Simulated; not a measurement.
# Stack of 1T-NiS2 under blue phosphorene, upper layer turned by 180° in a perpendicular field

Wanted: the out-of-plane response of the stack of 1T-NiS2 under blue phosphorene, upper layer turned by 180°. A positive field points along +c.

Main program and level: unnamed code; plane-wave DFT, PBE-D3(BJ), built-in PAW.

**1. Starting point**

The cell holds 5 atoms: 2 S, 1 Ni and 2 P. Cell: a = 3.315 Å, b = 3.315 Å, c = 43.777 Å, α = 90.0°, β = 90.0°, γ = 120.0°. Regions: layer 1: 1T-NiS2, 3 atoms (2 S and 1 Ni); layer 2: blue phosphorene, 2 atoms (2 P). Vacuum lies along c.

Coordinates:

```cif
data_structure
_symmetry_space_group_name_H-M 'P 1'
_symmetry_Int_Tables_number 1
_cell_length_a 3.3150
_cell_length_b 3.3150
_cell_length_c 43.7774
_cell_angle_alpha 90.000
_cell_angle_beta 90.000
_cell_angle_gamma 120.000
_cell_volume 416.63
loop_
_atom_site_label
_atom_site_type_symbol
_atom_site_fract_x
_atom_site_fract_y
_atom_site_fract_z
_atom_site_occupancy
S1 S 0.66667 0.33333 0.42716 1
Ni2 Ni 0.00000 0.00000 0.45043 1
S3 S 0.33333 0.66667 0.47370 1
P4 P 0.66667 0.33333 0.54451 1
P5 P 0.00000 0.00000 0.57284 1
```

**2. Relaxing the slab**

The starting cell is a guess, so the in-plane lattice and the atoms are relaxed first, with the slab cut off from its images along the normal.

input.yaml

```yaml
crystal:
  lattice:
    - [3.315, 0.0, 0.0]
    - [-1.6575, 2.8708742135, 0.0]
    - [0.0, 0.0, 43.7774127364]
  atoms:
    - { symbol: S, position: [0.6666666667, 0.3333333333, 0.4271609223] }
    - { symbol: Ni, position: [0.0, 0.0, 0.4504310587] }
    - { symbol: S, position: [0.3333333333, 0.6666666667, 0.4737011952] }
    - { symbol: P, position: [0.6666666667, 0.3333333333, 0.5445139685] }
    - { symbol: P, position: [0.0, 0.0, 0.5728390777] }
  periodic: [true, true, false]
kpoints:
  mp_grid: { grid: [12, 12, 1] }
hamiltonian:
  xc: pbe
  dispersion: d3bj
scf:
  occupations: { method: fermi_dirac, width: 0.05 }
  convergence: { dr2_threshold: 1.0e-09 }
relax:
  f_tol: 0.004
  max_steps: 90
  cell: {}
output:
  write_potential: true
  write_density: true
  volumetric_format: npy
```

Command:

```
$ dft run input.yaml --threads 2 --pin off --max-ram 3072MiB --backend cpu --events-out ev --progress --plain --runs-dir out
```

Numbers of over 12 decimals in the logs are rounded to 6 here.

Log:

```text
Warning: relax.cell: scf.convergence.dr2_threshold = 1e-9 eV is looser than the 1.86414382352e-10 eV advised for a relaxation that steers and ends on the stress (1e-10 eV for each atom of the cell: 5, times the square of relax.cell.stress_2d_tol = 0.05 N/m over 16.4 Å (the atoms' height at the walk's start and 5 Å past either face), 3.053e-2 GPa, over a crystal's default 0.05). What an SCF threshold leaves in a stress goes as its square root, and in the free energy as the threshold itself, and one threshold admits the most on a small cell: [figures from the program's tests cut] Set scf.convergence.dr2_threshold to 1.86414382352e-10 eV or tighter. [rest of the remark cut]
Engine: dft, x86_64-unknown-linux-gnu
Pseudopotentials: kind: paw
Pseudopotential: S, paw, valence charge 6, recommended cutoff 420 eV (normal), S.paw
Pseudopotential: Ni, paw, valence charge 18, recommended cutoff 420 eV (normal), Ni.paw
Pseudopotential: P, paw, valence charge 5, recommended cutoff 420 eV (normal), P.paw
Functional definition: PBE
  parameter kappa = 0.804
  parameter beta = 0.066725
  exchange = pbe_x(kappa = kappa, mu = beta*pi^2/3)
  correlation = pbe_c(beta = beta)
Crystal: 5 atoms, lattice volume = 416.627 Å³
Basis set: ecut = 420 eV, 8295 PW (Γ), exchange–correlation on 48×48×600 points (8 copies of the dense FFT grid, shifted against one another)
Bands: 25, of which v1, the nominal top of the filled ones, is band 20 counted from 1 (19 counted from 0)
Symmetry: 6 space group operations
Space group: P3m1 (ITA 156), of the structure as read, at distance tolerance 7.5e-5 Å
k-points: 19 of 144 (time reversal used)
Non-local potential: S, projectors of the file, l = 0: 2, l = 1: 2, l = 2: 2
Non-local potential: Ni, projectors of the file, l = 0: 3, l = 1: 2, l = 2: 3, l = 3: 1
Non-local potential: P, projectors of the file, l = 0: 2, l = 1: 2, l = 2: 2
PAW form: soft (Blöchl's): semilocal exchange-correlation on the pseudo side does not see the compensation charge
PAW one-centre angular grid: S, 110 points (default); XC on 64 Gauss nodes
PAW one-centre angular grid: Ni, 590 points (default); XC on 64 Gauss nodes
PAW one-centre angular grid: P, 110 points (default); XC on 64 Gauss nodes
Initial density: superposition of atomic densities (neutral atoms: chi_scale 0, normalization atom), corrected by the library's trained network
Initial wavefunctions: pseudopotential atomic-orbital guess
Functional: x = pbe(κ = 0.804, μ = 0.219515), c = pbe(β = 0.066725)
SCF iter   1: F=—  HF=-9156.870337 eV  |F-HF|=—  |Δ(HF+E_count)|=         —  Δρ=2.79e-3  dr2=2.90e-2  ethr=1.77e-3  ⟨swp⟩=17.1  Hψ=4309  notcnv=0
preconditioner: auto → LDOS  [insulator: Δε(μ)=0.454 eV  Ē_g=8.004 eV  σ=0.050 eV  W_gap=0.98  n_scr=24 (ndim 8)  ℏωp=10.3 eV  f_vac=0.762  D(μ)=0.07/eV (n_scr^D=2)  ε∞_Penn≈2.7  β→1.0]
SCF iter   2: F=—  HF=-9156.875589 eV  |F-HF|=—  |Δ(HF+E_count)|=   5.25e-3  Δρ=4.67e-3  dr2=7.92e-2  ethr=7.25e-5  ⟨swp⟩=3.2  Hψ=1391  notcnv=0
SCF iter   3: F=—  HF=-9156.869495 eV  |F-HF|=—  |Δ(HF+E_count)|=   6.09e-3  Δρ=1.68e-3  dr2=1.01e-2  ethr=7.25e-5  ⟨swp⟩=2.5  Hψ=881  notcnv=0
SCF iter   4: F=—  HF=-9156.868392 eV  |F-HF|=—  |Δ(HF+E_count)|=   1.10e-3  Δρ=2.31e-4  dr2=3.12e-4  ethr=2.52e-5  ⟨swp⟩=2.8  Hψ=849  notcnv=0
SCF iter   5: F=—  HF=-9156.868409 eV  |F-HF|=—  |Δ(HF+E_count)|=   1.74e-5  Δρ=1.37e-4  dr2=1.17e-4  ethr=7.80e-7  ⟨swp⟩=3.0  Hψ=1012  notcnv=0
SCF iter   6: F=—  HF=-9156.868397 eV  |F-HF|=—  |Δ(HF+E_count)|=   1.21e-5  Δρ=5.73e-5  dr2=1.68e-5  ethr=2.92e-7  ⟨swp⟩=2.2  Hψ=617  notcnv=0
SCF iter   7: F=—  HF=-9156.868416 eV  |F-HF|=—  |Δ(HF+E_count)|=   1.88e-5  Δρ=7.85e-6  dr2=5.54e-7  ethr=4.20e-8  ⟨swp⟩=3.4  Hψ=958  notcnv=0
SCF iter   8: F=—  HF=-9156.868303 eV  |F-HF|=—  |Δ(HF+E_count)|=   1.13e-4  Δρ=2.67e-6  dr2=5.01e-8  ethr=1.39e-9  ⟨swp⟩=2.8  Hψ=964  notcnv=0
SCF iter   9: F=—  HF=-9156.868303 eV  |F-HF|=—  |Δ(HF+E_count)|=   5.69e-8  Δρ=1.56e-6  dr2=1.35e-8  ethr=1.25e-10  ⟨swp⟩=3.1  Hψ=948  notcnv=0
SCF iter  10: F=-9156.868303 eV  HF=-9156.868303 eV  |F-HF|=3.10e-9  |Δ(HF+E_count)|=  5.82e-11  Δρ=1.77e-7  dr2=1.45e-10  ethr=2.50e-12  ⟨swp⟩=11.0  Hψ=4396  notcnv=0
SCF 1 converged in 10 iterations: F = -9156.868303 eV  dr2 = 1.45e-10
  greatest PAW one-centre occupation: 1.000 electrons in one spin orbital (limit 2), on the Ni atom at site 1 (counted from 0), in its partial waves of l = 1
relax step   1: F+E_penalty+E_count = -9156.86830283 eV  Δ(F+E_penalty+E_count) = +0.000e0 eV  max|allowed force component| = 2.303e0 eV/Å  Δτ_max = 0.0000 Å  P = +5.226 N/m  Ω = 416.627 Å³  fix = [c, alpha, beta]  reactions: c +0.000 N/m  (10 SCF iters, accepted)
Crystal: 5 atoms, lattice volume = 409.884 Å³
Basis set: ecut = 420 eV, 8151 PW (Γ), exchange–correlation on 48×48×600 points (8 copies of the dense FFT grid, shifted against one another)
Initial density: handed on by an earlier stage of this run
Initial wavefunctions: those handed on with the density
iter 1 solved again at ethr=1.85e-4 eV; its pass at ethr=3.10e-3 eV (dr2=7.42e-2 eV) is discarded
SCF iter   1: F=—  HF=-9157.181147 eV  |F-HF|=—  |Δ(HF+E_count)|=         —  Δρ=7.98e-3  dr2=7.51e-2  ethr=1.85e-4  ⟨swp⟩=2.2  Hψ=4129  notcnv=0
preconditioner: auto → LDOS  [insulator: Δε(μ)=0.277 eV  Ē_g=7.838 eV  σ=0.050 eV  W_gap=0.88  n_scr=24 (ndim 8)  ℏωp=10.4 eV  f_vac=0.764  D(μ)=0.34/eV (n_scr^D=4)  ε∞_Penn≈2.8  β→1.0]
SCF iter   2: F=—  HF=-9157.216408 eV  |F-HF|=—  |Δ(HF+E_count)|=   3.53e-2  Δρ=7.06e-3  dr2=2.49e-1  ethr=1.85e-4  ⟨swp⟩=3.5  Hψ=967  notcnv=0  recentre
SCF iter   3: F=—  HF=-9157.197310 eV  |F-HF|=—  |Δ(HF+E_count)|=   1.91e-2  Δρ=5.40e-3  dr2=1.04e-1  ethr=1.85e-4  ⟨swp⟩=4.7  Hψ=1412  notcnv=0  defer=1
SCF iter   4: F=—  HF=-9157.189316 eV  |F-HF|=—  |Δ(HF+E_count)|=   7.99e-3  Δρ=4.04e-4  dr2=1.87e-3  ethr=1.85e-4  ⟨swp⟩=2.1  Hψ=679  notcnv=0  defer=1
SCF iter   5: F=—  HF=-9157.189935 eV  |F-HF|=—  |Δ(HF+E_count)|=   6.19e-4  Δρ=2.19e-4  dr2=1.18e-3  ethr=4.67e-6  ⟨swp⟩=2.8  Hψ=980  notcnv=0  defer=1
SCF iter   6: F=—  HF=-9157.189882 eV  |F-HF|=—  |Δ(HF+E_count)|=   5.32e-5  Δρ=1.46e-4  dr2=2.44e-4  ethr=2.95e-6  ⟨swp⟩=1.5  Hψ=564  notcnv=0  defer=1
SCF iter   7: F=—  HF=-9157.189854 eV  |F-HF|=—  |Δ(HF+E_count)|=   2.78e-5  Δρ=7.63e-5  dr2=3.24e-5  ethr=6.11e-7  ⟨swp⟩=2.1  Hψ=657  notcnv=0  defer=1
SCF iter   8: F=—  HF=-9157.189780 eV  |F-HF|=—  |Δ(HF+E_count)|=   7.38e-5  Δρ=1.09e-4  dr2=3.36e-5  ethr=8.10e-8  ⟨swp⟩=2.6  Hψ=955  notcnv=0  defer=1
[...]
SCF iter  10: F=-9157.242259 eV  HF=-9157.242259 eV  |F-HF|=7.26e-9  |Δ(HF+E_count)|=   9.53e-8  Δρ=3.56e-7  dr2=5.72e-10  ethr=2.50e-12  ⟨swp⟩=9.8  Hψ=4415  notcnv=0
SCF 3 converged in 10 iterations: F = -9157.242259 eV  dr2 = 5.72e-10
relax step   3: F+E_penalty+E_count = -9157.24225911 eV  Δ(F+E_penalty+E_count) = -5.259e-2 eV  max|allowed force component| = 2.140e-1 eV/Å  Δτ_max = 0.1245 Å  P = +0.860 N/m  Ω = 414.678 Å³  energy of the carried Pulay correction = +6.447e-5 eV  fix = [c, alpha, beta]  reactions: c +0.000 N/m  (10 SCF iters, accepted)
[...]
relax step   4: F+E_penalty+E_count = -9157.32667961 eV  Δ(F+E_penalty+E_count) = -8.442e-2 eV  max|allowed force component| = 3.205e-1 eV/Å  Δτ_max = 0.1932 Å  P = +0.123 N/m  Ω = 418.152 Å³  energy of the carried Pulay correction = -5.020e-5 eV  fix = [c, alpha, beta]  reactions: c +0.000 N/m  (9 SCF iters, accepted)
[...]
relax step   5: F+E_penalty+E_count = -9157.35585207 eV  Δ(F+E_penalty+E_count) = -2.917e-2 eV  max|allowed force component| = 3.888e-1 eV/Å  Δτ_max = 0.0640 Å  P = -0.373 N/m  Ω = 421.224 Å³  energy of the carried Pulay correction = -1.508e-4 eV  fix = [c, alpha, beta]  reactions: c -0.000 N/m  (9 SCF iters, accepted)
[...]
relax step   6: F+E_penalty+E_count = -9157.42204803 eV  Δ(F+E_penalty+E_count) = -6.620e-2 eV  max|allowed force component| = 1.494e-1 eV/Å  Δτ_max = 0.1937 Å  P = -0.352 N/m  Ω = 420.832 Å³  energy of the carried Pulay correction = -1.380e-4 eV  fix = [c, alpha, beta]  reactions: c -0.000 N/m  (10 SCF iters, accepted)
[...]
relax step   7: F+E_penalty+E_count = -9157.42359320 eV  Δ(F+E_penalty+E_count) = -1.545e-3 eV  max|allowed force component| = 1.297e-1 eV/Å  Δτ_max = 0.0223 Å  P = +0.385 N/m  Ω = 420.653 Å³  energy of the carried Pulay correction = -1.322e-4 eV  fix = [c, alpha, beta]  reactions: c +0.000 N/m  (9 SCF iters, accepted)
[...]
relax step   8: F+E_penalty+E_count = -9157.42447601 eV  Δ(F+E_penalty+E_count) = -8.828e-4 eV  max|allowed force component| = 7.908e-3 eV/Å  Δτ_max = 0.0111 Å  P = +0.013 N/m  Ω = 421.261 Å³  energy of the carried Pulay correction = -1.520e-4 eV  fix = [c, alpha, beta]  reactions: c +0.000 N/m  (7 SCF iters, accepted)
[...]
relax step   9: F+E_penalty+E_count = -9157.42448012 eV  Δ(F+E_penalty+E_count) = -4.109e-6 eV  max|allowed force component| = 2.415e-3 eV/Å  Δτ_max = 0.0014 Å  P = -0.009 N/m  Ω = 421.379 Å³  energy of the carried Pulay correction = -1.559e-4 eV  fix = [c, alpha, beta]  reactions: c -0.000 N/m  (6 SCF iters, accepted)
Initial wavefunctions: pseudopotential atomic-orbital guess (no wavefunctions were taken with the density)
iter 1 solved again at ethr=4.01e-7 eV; its pass at ethr=3.10e-3 eV (dr2=1.60e-4 eV) is discarded
SCF iter   1: F=—  HF=-9157.421383 eV  |F-HF|=—  |Δ(HF+E_count)|=         —  Δρ=1.11e-4  dr2=1.15e-6  ethr=4.01e-7  ⟨swp⟩=5.3  Hψ=6305  notcnv=0
SCF iter   2: F=—  HF=-9157.424617 eV  |F-HF|=—  |Δ(HF+E_count)|=   3.23e-3  Δρ=9.57e-6  dr2=4.41e-7  ethr=2.87e-9  ⟨swp⟩=4.5  Hψ=1464  notcnv=0
SCF iter   3: F=—  HF=-9157.424615 eV  |F-HF|=—  |Δ(HF+E_count)|=   2.29e-6  Δρ=3.70e-6  dr2=4.38e-8  ethr=1.10e-9  ⟨swp⟩=2.6  Hψ=755  notcnv=0
SCF iter   4: F=—  HF=-9157.424617 eV  |F-HF|=—  |Δ(HF+E_count)|=   2.13e-6  Δρ=1.62e-6  dr2=9.26e-9  ethr=1.09e-10  ⟨swp⟩=3.4  Hψ=981  notcnv=0
SCF iter   5: F=—  HF=-9157.424617 eV  |F-HF|=—  |Δ(HF+E_count)|=   4.56e-8  Δρ=5.79e-7  dr2=1.83e-9  ethr=2.31e-11  ⟨swp⟩=2.7  Hψ=784  notcnv=0
SCF iter   6: F=-9157.424617 eV  HF=-9157.424617 eV  |F-HF|=1.07e-8  |Δ(HF+E_count)|=   7.72e-8  Δρ=1.99e-7  dr2=1.66e-10  ethr=2.50e-12  ⟨swp⟩=14.1  Hψ=4100  notcnv=0
SCF 10 converged in 6 iterations: F = -9157.424617 eV  dr2 = 1.66e-10
relax step  10: F+E_penalty+E_count = -9157.42461699 eV  Δ(F+E_penalty+E_count) = -1.369e-4 eV  max|allowed force component| = 2.393e-3 eV/Å  Δτ_max = 0.0000 Å  P = -0.009 N/m  Ω = 421.379 Å³  fix = [c, alpha, beta]  reactions: c -0.000 N/m  stress off target by 9.21e-3 N/m on what of the cell is left free  SCF on the basis re-selected at this cell (its energy is not comparable with the rows above)  (6 SCF iters)
basis re-selected at this cell: Δ(F+E_penalty+E_count) = -1.369e-4 eV, ΔP = -0.001 N/m vs the last step (what re-selecting the basis moved, of the pressure what is left beyond the Pulay correction that the steps carried, after the strain that the cell walked since its last selection, with what the two solves' SCF thresholds leave and, on support functions, any second-order correction that the steps lacked; it is no m [...]
WARN: The input density's exchange-correlation potential varies sharply where the density is thin. Do not read a vacuum level from v_tot or v_xc, or from such a field of the output density. On a cell that repeats whose density bears no net charge and no dipole along the vacuum's axis use v_es (v_loc + v_h of the components); under efield.dipole_correction with no amplitude use v_es + v_field, which holds any external [...]
SCF converged after 6 iterations
Free energy (F): -9157.424617 eV
Harris-Foulkes:  -9157.424617 eV  (|F-HF|=1.07e-8)
Internal energy: -9157.409154 eV  (E = F + TS)
E sigma→0 (E₀):  -9157.416886 eV
Entropy (-TS):   -0.015463 eV (-3.093 meV/atom)
Fermi energy:    -4.971822 eV
--- Per-component energies (eV) ---
  E_band       = -986.052906
  E_kinetic    = 636.630271
  E_local      = -139360.423613  (includes V_loc(G=0)·N_el)
  E_nonlocal   = 757.125040
  E_hartree    = 68965.832502
  E_xc         = -402.419183
  E_vxc        = -406.516683  (∫ρ·V_xc dr)
  E_paw        = -3965.834458  (= ΣΔE_a)
  E_vpaw       = -544.531462  (= ΣTr[D̂ρ^β])
  E_aug_tail   = 0.000518  (compensation charges beyond the density's cutoff)
  E_ewald      = 64213.304779
  E_disp       = -1.625010  (pairwise vdW)
  E_smearing   = -0.015463  (= −TS)
  E_closure    = -0.000000  (closes the sum)
  Σ components = -9157.424617   (vs F -9157.424617, Δ=0.00e0)
--- Forces (eV/Å), atoms counted from 1 ---
  atom   1  S      0.00000000     0.00000000    -0.00037424
  atom   2  Ni     0.00000000     0.00000000     0.00176201
  atom   3  S      0.00000000     0.00000000    -0.00009973
  atom   4  P      0.00000000     0.00000000    -0.00239284
  atom   5  P     -0.00000000    -0.00000000     0.00110503
  max |Σ_I F_I| component: 2.22e-7 eV/Å
--- 2D stress c σ (N/m, compression-positive) ---
       -0.009213      -0.000000       0.000000
       -0.000000      -0.009213      -0.000000
        0.000000      -0.000000      -0.000000
  P = ½ c Tr σ = -0.0092 N/m
--- Band table (eV; the first three rows and the last of 19) ---
  k-point 0: bands = [... 16 lower, -6.7316, -6.0145, -6.0145, -4.1667, -4.0706, -4.0706, -2.9709, -2.6928, ... 1 higher]
  k-point 1: bands = [... 16 lower, -6.7932, -6.2494, -6.0043, -4.6202, -4.0970, -3.7682, -2.9308, -2.4671, ... 1 higher]
  k-point 2: bands = [... 16 lower, -6.8330, -6.3553, -6.1318, -5.5081, -4.1809, -4.0488, -2.8957, -1.9003, ... 1 higher]
  k-point 18: bands = [... 16 lower, -7.7517, -7.5529, -7.0936, -6.7770, -5.1454, -4.1544, -2.5012, -1.2097, ... 1 higher]
  the weakly bound empty levels are not read free of the cell's end (no_gap_told)
--- Relaxed structure (9 steps of the walk, 9 accepted, 1 SCFs on fresh bases) ---
  F+E_penalty+E_count = -9157.42461699 eV   max|allowed force component| = 2.393e-3 eV/Å   (the final SCF, on the basis selected at the relaxed cell)
  cell:  # Å, volume = 421.3790 Å³
    - [3.333850, 0, 0]
    - [-1.666925, 2.887199, 0]
    - [0, 0, 43.7774127364]
  atoms:
    - { symbol: S, position: [0.666667, 0.333333, 0.432991] }
    - { symbol: Ni, position: [-3.795312267616927e-18, -9.120274920698153e-18, 0.460501] }
    - { symbol: S, position: [0.333333, 0.666667, 0.487352] }
    - { symbol: P, position: [0.666667, 0.333333, 0.530351] }
    - { symbol: P, position: [-5.407848492886554e-17, -2.3486895681053792e-17, 0.557451] }
```

Elapsed: 4.6 min, on 2 threads of Intel Xeon at 2.50GHz (Skylake/Cascade Lake), shared host; peak memory 0.69 GiB; 7.4 min of CPU time.

This run has no spin polarisation, although Ni can carry a moment.

Step by step:

```tsv
step	energy less that of the first step (eV)	largest force component (eV/Å)	volume (Å³)
1	0.0000	2.3029	416.63
2	-0.3214	0.7008	409.88
3	-0.3740	0.2140	414.68
4	-0.4584	0.3205	418.15
5	-0.4875	0.3888	421.22
6	-0.5537	0.1494	420.83
7	-0.5553	0.1297	420.65
8	-0.5562	0.0079	421.26
9	-0.5562	0.0024	421.38
10*	-0.5563	0.0024	421.38
```

Relaxation steps marked * repeat the geometry before them on a plane-wave basis chosen anew for their cell, so energy and pressure can jump there.

The run keeps the 6 symmetry operations that it works with, so distortions that break them were not tested.

```tsv
cell as run	before	after	change
a (Å)	3.315	3.334	+0.6 %
b (Å)	3.315	3.334	+0.6 %
```

The atoms that moved most (Å, along periodic axes as changes of fractional coordinates times the final cell, across vacuum about the mean position):

```tsv
atom	dx	dy	dz	length
P5	0.000	0.000	-0.674	0.674
P4	0.000	0.000	-0.620	0.620
S3	0.000	0.000	0.598	0.598
Ni2	0.000	0.000	0.441	0.441
S1	0.000	0.000	0.255	0.255
```

Final coordinates:

```xyz
5
Lattice="3.3339 0.0000 0.0000 -1.6669 2.8872 0.0000 0.0000 0.0000 43.7774" Properties=species:S:1:pos:R:3
S     1.6669    0.9624   18.9552
Ni    0.0000    0.0000   20.1595
S     0.0000    1.9248   21.3350
P     1.6669    0.9624   23.2174
P     0.0000    0.0000   24.4038
```

Numbers from this step:

```yaml
energy_at_zero_smearing: -9157.4169 eV
```

The lattice constant a goes from 3.315 to 3.334 Å.

(Continued in part 2 of 2.)

[Logs are printed without paths, hosts, clocks, repeated set-up lines and the standing remarks that a program may print on its own settings, such as how far it seeks lower states.]

[Hosts, paths, dates, database ids (printed as entryN), source tags and the programs' standing remarks are cut or masked in the printed files.]

[Maps of the electrostatic potential energy from the program leave out the sawtooth potential of an applied field or a dipole correction, so their vacuum need not be flat; planar profiles and work functions include it.]
